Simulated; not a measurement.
# Cl-SnSn-Cl chair bilayer (AA) in a perpendicular field, part 2 of 4

Aim: how the Cl-SnSn-Cl chair bilayer (AA) screens a field along its normal, and what the field does to its bands. A positive field points along +c.

Plane-wave DFT, PBE-D3(BJ), built-in PAW (the session's first sound run).

So far. Step 2 (Relaxation): The lattice constant a goes from 4.587 to 4.858 Å.

## (3) Single point, field 0, start network

A sawtooth potential applies the field, turning back in the middle of the vacuum. With the dipole correction the typed value is the field outside the slab. The induced dipole is small, so the SCF threshold is tight.

The cell differs from the one that the last finished run ended in (c 60.193 → 31.291 Å).

The input, input.yaml:

```yaml
crystal:
  lattice:
    - [4.8582495351, 0.0, 0.0]
    - [-2.4291247675, 4.2073675153, 0.0]
    - [0.0, 0.0, 31.2912366996]
  atoms:
    - { symbol: Cl, position: [0.6666666667, 0.3333333333, 0.2876204634] }
    - { symbol: Sn, position: [0.6666666667, 0.3333333333, 0.3633945176] }
    - { symbol: Sn, position: [0.3333333333, 0.6666666667, 0.3851582725] }
    - { symbol: Cl, position: [0.3333333333, 0.6666666667, 0.4608818024] }
    - { symbol: Cl, position: [0.6666666667, 0.3333333333, 0.5391181976] }
    - { symbol: Sn, position: [0.6666666667, 0.3333333333, 0.6148417275] }
    - { symbol: Sn, position: [0.3333333333, 0.6666666667, 0.6366054824] }
    - { symbol: Cl, position: [0.3333333333, 0.6666666667, 0.7123795366] }
kpoints:
  mp_grid: { grid: [12, 12, 1] }
  band_path:
    path: [[0, 0, 0], [0.5, 0, 0], [0.33333333, 0.33333333, 0], [0, 0, 0]]
    npoints: 16
hamiltonian:
  xc: pbe
  dispersion: d3bj
scf:
  occupations: { method: fermi_dirac, width: 0.05 }
  convergence: { dr2_threshold: 1.0e-10 }
efield:
  axis: 3
  dipole_correction: true
  ramp_position: 0.97
  ramp_width: 0.06
  amplitude: 0
output:
  dos: { projected: true, e_range: [-6, 5] }
  bader: true
  write_potential: true
  write_density: true
  volumetric_format: npy
  elf: true
```

Run with:

```console
$ dft run input.yaml --threads 4 --pin off --max-ram 12288MiB --backend cpu --events-out ev --progress --plain --runs-dir out
```

Numbers of over 12 decimals in the logs are rounded to 6 here.

Log:

```text
[...]
Crystal: 8 atoms, lattice volume = 639.607 Å³
Basis set: ecut = 420 eV, 12459 PW (Γ)
Bands: 51, of which v1, the nominal top of the filled ones, is band 42 counted from 1 (41 counted from 0)
Symmetry: 6 space group operations
k-points: 19 of 144 (time reversal used)
[...]
SCF iter   1: F=—  HF=-28420.760297 eV  |F-HF|=—  |Δ(HF+E_count)|=         —  Δρ=2.18e-3  dr2=1.61e-1  ethr=1.77e-3  p=0.000 e·Å  D=6.60e-14 V/Å  ΔV_dip=-0.00 eV  dr2_dipole=6.05e-10  V_vac-E_F(+/−)=6.80/6.80 eV  ⟨swp⟩=10.4  Hψ=4779  notcnv=0  defer=5
efield: sawtooth ramp at fractional position 0.9700 (set: `efield.ramp_position`, or a place that a band, a saddle search or an elastic batch's reference lends), width 0.0600; the density the first Hamiltonian is built on has a dipole p = 0.000 e·Å; the dipole correction subtracts the counter field D = 6.60e-14 V/Å, which shifts the + side's vacuum level by -0.00 eV against the − side's; the planar-averaged density in the ramp window peaks in size at 2.4e-6 e/Å³
[...]
SCF iter   2: F=—  HF=-28420.838447 eV  |F-HF|=—  |Δ(HF+E_count)|=   7.81e-2  Δρ=4.20e-3  dr2=4.86e-1  ethr=1.92e-4  p=0.000 e·Å  D=2.73e-6 V/Å  ΔV_dip=-0.00 eV  dr2_dipole=4.67e-11  V_vac-E_F(+/−)=5.69/5.69 eV  ⟨swp⟩=4.2  Hψ=2008  notcnv=0  defer=47  recentre
[...]
SCF iter  10: F=-28420.730323 eV  HF=-28420.730323 eV  |F-HF|=3.53e-10  |Δ(HF+E_count)|=   2.80e-9  Δρ=1.06e-7  dr2=5.44e-11  ethr=1.00e-12  p=-0.000 e·Å  D=-2.81e-8 V/Å  ΔV_dip=0.00 eV  dr2_dipole=8.10e-14  V_vac-E_F(+/−)=6.37/6.37 eV  ⟨swp⟩=10.6  Hψ=3822  notcnv=0
SCF 1 converged in 10 iterations: F = -28420.730323 eV  dr2 = 5.44e-11
[...]
NSCF: frozen V_eff on 49 k-points
efield: sawtooth ramp at fractional position 0.9700 (kept from the solve that this one continues, or follows in the run), width 0.0600; the density the first Hamiltonian is built on has a dipole p = -0.000 e·Å; the dipole correction subtracts the counter field D = -2.81e-8 V/Å, which shifts the + side's vacuum level by +0.00 eV against the − side's; the planar-averaged density in the ramp window peaks in size at 3.0e-7 e/Å³
[...]
SCF converged after 10 iterations
Free energy (F): -28420.730323 eV
[...]
Internal energy: -28420.726368 eV  (E = F + TS)
E sigma→0 (E₀):  -28420.728345 eV
Entropy (-TS):   -0.003955 eV (-0.494 meV/atom)
Fermi energy:    -1.991755 eV
Dipole field:    D = 0.000000 V/Å  (p = 0.000001 e·Å, saw-weighted, corrected)
Work function:   Φ+ = 6.3654 eV   Φ− = 6.3654 eV
Levels:          The Fermi level and band energies are counted from a zero that moves with the ramp; work functions are not
[...]
--- Band table (eV; the first three rows and the last of 19) ---
  k-point 0: bands = [... 38 lower, -2.4978, -2.4948, -2.0603, -2.0603, -2.0233, -2.0233, -0.2692, 0.0580, ... 5 higher]
  k-point 1: bands = [... 38 lower, -3.0327, -3.0275, -2.1451, -2.1039, -1.4517, -1.4189, -0.2114, 0.0945, ... 5 higher]
  k-point 2: bands = [... 38 lower, -3.5384, -3.4993, -2.3410, -2.2881, -0.8528, -0.8182, -0.0502, 0.2026, ... 5 higher]
  k-point 18: bands = [... 38 lower, -4.0285, -4.0285, -3.4733, -3.2892, 1.3632, 1.3632, 1.4086, 1.4086, ... 5 higher]
--- Bader charges: 8 sites ---
  site symbol  charge [e]  shift [e]
     0     Cl     -0.5386     0.0013
     1     Sn      0.5380     0.0013
     2     Sn      0.5374     0.0013
     3     Cl     -0.5368     0.0013
     4     Cl     -0.5368     0.0013
     5     Sn      0.5374     0.0013
     6     Sn      0.5380     0.0013
     7     Cl     -0.5386     0.0013
  estimated error of the sums over rays = 1.5e-4 e
```

It took 68 s on 4 threads of Arm Neoverse V1, shared host; peak memory 1.7 GiB.

Reading the cycles: dr2 is the Hartree energy of the density residual (eV), the measure of convergence; HF is the Harris–Foulkes estimate of the energy, which meets the free energy F at convergence.

Numbers from this step:

```
energy at zero smearing   : -28420.7283 eV
work function, upper face : 6.365 eV
dipole along the normal   : 6.57e-7 e·Å
```

Running mean over a fixed 2.8 Å (it still follows the layers) of the planar mean; the ramp of the sawtooth is left out. Table of electron's electrostatic potential energy less the Fermi level by z:

| z (Å) | electron's electrostatic potential energy less the Fermi level (eV) |
| --- | --- |
| 3.5 | 6.37 |
| 4.0 | 6.37 |
| 4.5 | 6.37 |
| 5.0 | 6.37 |
| 5.5 | 6.36 |
| 6.0 | 6.36 |
| 6.5 | 6.32 |
| 7.0 | 6.10 |
| 7.5 | 5.31 |
| 8.0 | 4.28 |
| 8.5 | 3.61 |
| 9.0 | 3.02 |
| 9.5 | 1.94 |
| 10.0 | 0.911 |
| 10.5 | 0.193 |
| 11.0 | -0.500 |
| 11.5 | -1.28 |
| 12.0 | -1.20 |
| 12.5 | -0.389 |
| 13.0 | 0.279 |
| 13.5 | 1.02 |
| 14.0 | 2.09 |
| 14.5 | 3.03 |
| 15.0 | 3.23 |
| 15.5 | 3.05 |
| 16.0 | 3.12 |
| 16.5 | 3.24 |
| 17.0 | 2.72 |
| 17.5 | 1.60 |
| 18.0 | 0.685 |
| 18.5 | 0.00948 |
| 19.0 | -0.729 |
| 19.5 | -1.38 |
| 20.0 | -1.00 |
| 20.5 | -0.191 |
| 21.0 | 0.473 |
| 21.5 | 1.29 |
| 22.0 | 2.45 |
| 22.5 | 3.30 |
| 23.0 | 3.83 |
| 23.5 | 4.69 |
| 24.0 | 5.71 |
| 24.5 | 6.24 |
| 25.0 | 6.34 |
| 25.5 | 6.36 |
| 26.0 | 6.36 |
| 26.5 | 6.37 |
| 27.0 | 6.37 |
| 27.5 | 6.37 |
| 28.0 | 6.37 |

The density of states has structure finer than the step of the table below, so its rows give means over 0.25 eV, whole bins alone (the curve runs from -6 to 1.99 eV). Peaks (eV: height): -3.490: 16.7, -3.350: 37.9, -3.160: 17.6, -2.440: 16.5, -2.310: 45.7, -2.140: 50.7, -2.060: 22.5.

Density of states against energy, zero at the Fermi level; means over each step:

| energy (eV) | density of states (states/eV a cell) |
| --- | --- |
| -5.75 | 1.83 |
| -5.50 | 1.81 |
| -5.25 | 2.02 |
| -5.00 | 0.854 |
| -4.75 | 0 |
| -4.50 | 0 |
| -4.25 | 0 |
| -4.00 | 0 |
| -3.75 | 0.207 |
| -3.50 | 9.16 |
| -3.25 | 16.5 |
| -3.00 | 10.1 |
| -2.75 | 8.63 |
| -2.50 | 9.11 |
| -2.25 | 23.9 |
| -2.00 | 14.2 |
| -1.75 | 2.69 |
| -1.50 | 1.69 |
| -1.25 | 3.45 |
| -1.00 | 4.65 |
| -0.75 | 4.41 |
| -0.50 | 2.22 |
| -0.25 | 1.47 |
| 0.00 | 0.291 |
| 0.25 | 0.136 |
| 0.50 | 0.264 |
| 0.75 | 0.401 |
| 1.00 | 0.526 |
| 1.25 | 2.34 |
| 1.50 | 3.89 |
| 1.75 | 2.45 |

Projected DOS per atom over height of the atomic layer and energy from the Fermi level. Layers: Cl Sn Sn Cl Cl Sn Sn Cl from below.

Ten even steps from '_' (0.00 states/eV) to '@' (5.47 states/eV), each cell a mean:
```
________________
__....____....__
________________
________________
________________
________________
________________
__....____....__
________________
________________
..____....____..
@@____%%%%____@@
--____----____--
::....::::....::
==::::====::::==
______....______
________________
________________
________________
________________
________________
________________
```
Columns: height of the atomic layer (Å) from 9 to 22.3 (not evenly spaced); rows upwards: energy from the Fermi level (eV) from -5.96 to 1.96.

Electronic bands along the path, in eV, zero at the Fermi level:

| point | band 39 | band 40 | band 41 | band 42 | band 43 | band 44 | band 45 | band 46 |
| --- | --- | --- | --- | --- | --- | --- | --- | --- |
| Γ | -0.51 | -0.50 | -0.07 | -0.07 | -0.03 | -0.03 | 1.72 | 2.05 |
| halfway | -1.85 | -1.77 | -0.56 | -0.49 | 1.33 | 1.37 | 2.18 | 2.37 |
| M | -2.10 | -2.07 | -0.87 | -0.77 | 1.17 | 1.22 | 2.94 | 3.02 |
| halfway | -2.07 | -2.04 | -1.27 | -1.12 | 2.28 | 2.34 | 3.11 | 3.19 |
| K | -2.04 | -2.04 | -1.48 | -1.30 | 3.35 | 3.35 | 3.40 | 3.40 |
| halfway | -1.92 | -1.83 | -0.87 | -0.77 | 2.06 | 2.11 | 2.32 | 2.49 |
| Γ | -0.51 | -0.50 | -0.07 | -0.07 | -0.03 | -0.03 | 1.72 | 2.05 |

Electrostatic potential energy in the ca plane at fractional y = 0.333, with atoms of Cl and Sn within 0.2 Å of it. With pseudopotentials it is smooth inside the atoms' cores, unlike the true potential.

Values in eV, 7 rows by 16 columns, each cell a mean:
```
  4   4   4   4   4   4   1   0  -3  -9  -1   2   4   4   1   1
  4   4   4   4   4   3 -19 -23 -12  -7  -8   2   4   2 -26 -17
  4   4   4   4   4   3 -26 -29 -12   1 -10   2   4   1 -32 -23
  4   4   4   4   4   4  -4  -7  -7 -14  -4   2   4   3  -7  -4
  4   4   4   4   4   4   4   3   1  -2   0   2   4   4   4   3
  4   4   4   4   4   4   4   3   2  -1  -2   2   3   4   4   3
  4   4   4   4   4   4   4   3   1  -1  -1   2   4   4   4   3
```
Columns run along c (16.0 Å, from fractional 0.07 to 0.58 of the cell; values clipped at the 3rd and 97th percentile), rows up along a (4.9 Å). Atoms in or near the plane, at fractional coordinates: Cl at (0.29, 0.67), Sn at (0.36, 0.67), Cl at (0.54, 0.67).

ELF in the ca plane at fractional y = 0.333, with atoms of Cl and Sn within 0.2 Å of it. It is the smooth field of the valence electrons, not physical close to the nuclei.

Ten even steps from '0' (0.00) to '9' (0.88), each cell a mean:
```
00000000000000024688631235665300122000378752
00000000000000136999963233445310000002799985
00000000000000148999985221234410000015999997
00000000000000258985785210024420000027996687
00000000000000258974785210024420000027985587
00000000000000148999985221134420000016999997
00000000000000137999973233344310000003799985
00000000000000025788742234565300122000478752
00000000000000012354310135664200245300024420
00000000000000000000000124554211467520000000
00000000000000000000000024443212577640000000
00000000000000000000000024554211467630000000
00000000000000001344210135664211355310023310
```
Columns run along c (16.0 Å, from fractional 0.07 to 0.58 of the cell), rows up along a (4.9 Å). Atoms in or near the plane, at fractional coordinates: Cl at (0.29, 0.67), Sn at (0.36, 0.67), Cl at (0.54, 0.67).

Valence density in the ca plane at fractional y = 0.333, with atoms of Cl and Sn within 0.2 Å of it. It is the smooth field of the valence electrons, not physical close to the nuclei.

Ten steps, logarithmic in the rise over the least value, from '0' (0 e/Å³) to '9' (12 e/Å³), each cell a mean:
```
00000000000000000111110112221000000000011111
00000000000000001234321234332100000000133322
00000000000000002455543357752100000001355543
00000000000000013554553479963100000001454554
00000000000000013554553479973100000001454554
00000000000000002455543367753100000001355543
00000000000000001244322234432100000000234432
00000000000000000112111112221000000000012211
00000000000000000000000011111000000000000000
00000000000000000000000001111100011000000000
00000000000000000000000001111100111100000000
00000000000000000000000001111100011000000000
00000000000000000000000011111000000000000000
```
Columns run along c (16.0 Å, from fractional 0.07 to 0.58 of the cell), rows up along a (4.9 Å). Atoms in or near the plane, at fractional coordinates: Cl at (0.29, 0.67), Sn at (0.36, 0.67), Cl at (0.54, 0.67).

The work function of the upper face is 6.37 eV.

## (4) Atoms held, field 0.1 V/Å

input.yaml: that of step 3 with these lines changed.

```diff
@@ -28,8 +28,6 @@
   dipole_correction: true
-  ramp_position: 0.97
-  ramp_width: 0.06
-  amplitude: 0
+  ramp_position: 0.9591
+  ramp_width: 0.0818
+  amplitude: 0.1
 output:
-  dos: { projected: true, e_range: [-6, 5] }
-  bader: true
   write_potential: true
@@ -37,2 +35 @@
   volumetric_format: npy
-  elf: true
```

Log:

```text
[...]
Crystal: 8 atoms, lattice volume = 639.607 Å³
Basis set: ecut = 420 eV, 12459 PW (Γ)
Bands: 51, of which v1, the nominal top of the filled ones, is band 42 counted from 1 (41 counted from 0)
Symmetry: 6 space group operations
k-points: 19 of 144 (time reversal used)
[...]
k-point 0: bands = [... 38 lower, -2.5352, -2.4575, -2.0851, -2.0851, -1.9985, -1.9985, -0.2767, 0.0648, ... 5 higher]
  k-point 1: bands = [... 38 lower, -3.0716, -2.9884, -2.1690, -2.0801, -1.4768, -1.3939, -0.2193, 0.1017, ... 5 higher]
  k-point 2: bands = [... 38 lower, -3.5678, -3.4688, -2.3624, -2.2666, -0.8772, -0.7940, -0.0593, 0.2111, ... 5 higher]
  k-point 18: bands = [... 38 lower, -4.0322, -4.0006, -3.4827, -3.2785, 1.3273, 1.3433, 1.4289, 1.4432, ... 5 higher]
[key lines of the parts left out:]
SCF converged after 13 iterations
Free energy (F): -28420.737538 eV
Fermi energy:    -1.981881 eV
Dipole field:    D = 0.040733 V/Å  (p = 0.143980 e·Å, saw-weighted, corrected)
```

The job ended after 53 s (4 threads; peak memory 1.5 GiB; 3.5 min of CPU time).

The dipole is 0.144 e·Å.

## (5) Single point, field -0.1 V/Å

input.yaml: that of step 4 with these lines changed.

```diff
@@ -30,3 +30,3 @@
   ramp_width: 0.0818
-  amplitude: 0.1
+  amplitude: -0.1
 output:
```

Log:

```text
[...]
Crystal: 8 atoms, lattice volume = 639.607 Å³
Basis set: ecut = 420 eV, 12459 PW (Γ)
Bands: 51, of which v1, the nominal top of the filled ones, is band 42 counted from 1 (41 counted from 0)
Symmetry: 6 space group operations
k-points: 19 of 144 (time reversal used)
[...]
k-point 0: bands = [... 38 lower, -2.5352, -2.4575, -2.0851, -2.0851, -1.9985, -1.9985, -0.2767, 0.0648, ... 5 higher]
  k-point 1: bands = [... 38 lower, -3.0716, -2.9884, -2.1690, -2.0801, -1.4768, -1.3939, -0.2193, 0.1017, ... 5 higher]
  k-point 2: bands = [... 38 lower, -3.5678, -3.4688, -2.3624, -2.2666, -0.8772, -0.7940, -0.0593, 0.2111, ... 5 higher]
  k-point 18: bands = [... 38 lower, -4.0322, -4.0006, -3.4827, -3.2785, 1.3273, 1.3433, 1.4289, 1.4432, ... 5 higher]
[key lines of the parts left out:]
SCF converged after 13 iterations
Free energy (F): -28420.737538 eV
Fermi energy:    -1.981881 eV
Dipole field:    D = -0.040733 V/Å  (p = -0.143980 e·Å, saw-weighted, corrected)
```

The job ended after 53 s (4 threads; peak memory 1.5 GiB).

The dipole is -0.144 e·Å.

## (6) Single point, field 0.2 V/Å

input.yaml: that of step 5 with these lines changed.

```diff
@@ -30,3 +30,3 @@
   ramp_width: 0.0818
-  amplitude: -0.1
+  amplitude: 0.2
 output:
```

Log:

```text
[...]
Crystal: 8 atoms, lattice volume = 639.607 Å³
Basis set: ecut = 420 eV, 12459 PW (Γ)
Bands: 51, of which v1, the nominal top of the filled ones, is band 42 counted from 1 (41 counted from 0)
Symmetry: 6 space group operations
k-points: 19 of 144 (time reversal used)
[...]
k-point 0: bands = [... 38 lower, -2.5996, -2.3936, -2.1471, -2.1471, -1.9366, -1.9366, -0.3100, 0.0960, ... 5 higher]
  k-point 1: bands = [... 38 lower, -3.1373, -2.9220, -2.2305, -2.0185, -1.5386, -1.3326, -0.2542, 0.1345, ... 5 higher]
  k-point 2: bands = [... 38 lower, -3.6315, -3.4008, -2.4227, -2.2062, -0.9386, -0.7332, -0.0984, 0.2484, ... 5 higher]
  k-point 18: bands = [... 38 lower, -4.0088, -3.9312, -3.5220, -3.2340, 1.2523, 1.2865, 1.4842, 1.5163, ... 5 higher]
[key lines of the parts left out:]
SCF converged after 13 iterations
Free energy (F): -28420.758932 eV
Fermi energy:    -1.933280 eV
Dipole field:    D = 0.079800 V/Å  (p = 0.282068 e·Å, saw-weighted, corrected)
```

The job ended after 53 s (4 threads; peak memory 1.5 GiB; 3.5 min of CPU time).

The dipole is 0.282 e·Å.

## (7) Atoms held, field -0.2 V/Å

input.yaml: that of step 6 with these lines changed.

```diff
@@ -30,3 +30,3 @@
   ramp_width: 0.0818
-  amplitude: 0.2
+  amplitude: -0.2
 output:
```

Log:

```text
[...]
Crystal: 8 atoms, lattice volume = 639.607 Å³
Basis set: ecut = 420 eV, 12459 PW (Γ)
Bands: 51, of which v1, the nominal top of the filled ones, is band 42 counted from 1 (41 counted from 0)
Symmetry: 6 space group operations
k-points: 19 of 144 (time reversal used)
[...]
k-point 0: bands = [... 38 lower, -2.5996, -2.3936, -2.1471, -2.1471, -1.9366, -1.9366, -0.3100, 0.0960, ... 5 higher]
  k-point 1: bands = [... 38 lower, -3.1373, -2.9220, -2.2305, -2.0185, -1.5386, -1.3326, -0.2542, 0.1345, ... 5 higher]
  k-point 2: bands = [... 38 lower, -3.6315, -3.4008, -2.4227, -2.2062, -0.9386, -0.7332, -0.0984, 0.2484, ... 5 higher]
  k-point 18: bands = [... 38 lower, -4.0088, -3.9312, -3.5220, -3.2340, 1.2523, 1.2865, 1.4842, 1.5163, ... 5 higher]
[key lines of the parts left out:]
SCF converged after 13 iterations
Free energy (F): -28420.758932 eV
Fermi energy:    -1.933280 eV
Dipole field:    D = -0.079800 V/Å  (p = -0.282068 e·Å, saw-weighted, corrected)
```

Wall time 55 s (4 threads); peak memory 1.5 GiB; 3.6 min of CPU time.

The dipole is -0.282 e·Å.

## (8) Atoms held, field 0.35 V/Å

input.yaml: that of step 7 with these lines changed.

```diff
@@ -28,6 +28,8 @@
   dipole_correction: true
-  ramp_position: 0.9591
-  ramp_width: 0.0818
-  amplitude: -0.2
+  ramp_position: 0.9404
+  ramp_width: 0.1192
+  amplitude: 0.35
 output:
+  dos: { projected: true, e_range: [-6, 5] }
+  bader: true
   write_potential: true
@@ -35 +37,2 @@
   volumetric_format: npy
+  elf: true
```

Log:

```text
[...]
Crystal: 8 atoms, lattice volume = 639.607 Å³
Basis set: ecut = 420 eV, 12459 PW (Γ)
Bands: 51, of which v1, the nominal top of the filled ones, is band 42 counted from 1 (41 counted from 0)
Symmetry: 6 space group operations
k-points: 19 of 144 (time reversal used)
[...]
--- Bader charges: 8 sites ---
  site symbol  charge [e]  shift [e]
     0     Cl     -0.5633     0.0013
     1     Sn      0.5313     0.0013
     2     Sn      0.5371     0.0013
     3     Cl     -0.5255     0.0013
     4     Cl     -0.5478     0.0013
     5     Sn      0.5376     0.0013
     6     Sn      0.5437     0.0013
     7     Cl     -0.5131     0.0013
  estimated error of the sums over rays = 1.6e-4 e
[key lines of the parts left out:]
SCF converged after 17 iterations
Free energy (F): -28420.815976 eV
Fermi energy:    -1.816667 eV
Dipole field:    D = 0.136265 V/Å  (p = 0.481654 e·Å, saw-weighted, corrected)
```

Run time: 78 s. Hardware: 4 threads; peak memory 1.7 GiB.

The dipole is 0.482 e·Å.

(Part 2 of 4 ends here.)

[Logs are printed without paths, hosts, clocks, repeated set-up lines and the standing remarks that a program may print on its own settings, such as how far it seeks lower states.]

[Hosts, paths, dates, database ids (printed as entryN), source tags and the programs' standing remarks are cut or masked in the printed files.]

[Maps of the electrostatic potential energy from the program leave out the sawtooth potential of an applied field or a dipole correction, so their vacuum need not be flat; planar profiles and work functions include it.]

[The density of states shown here was stored with 400 of the rows of the run's finer table, so its peaks can read low, often by over a quarter, or be missed, and its means over a window can be off by a tenth or more.]
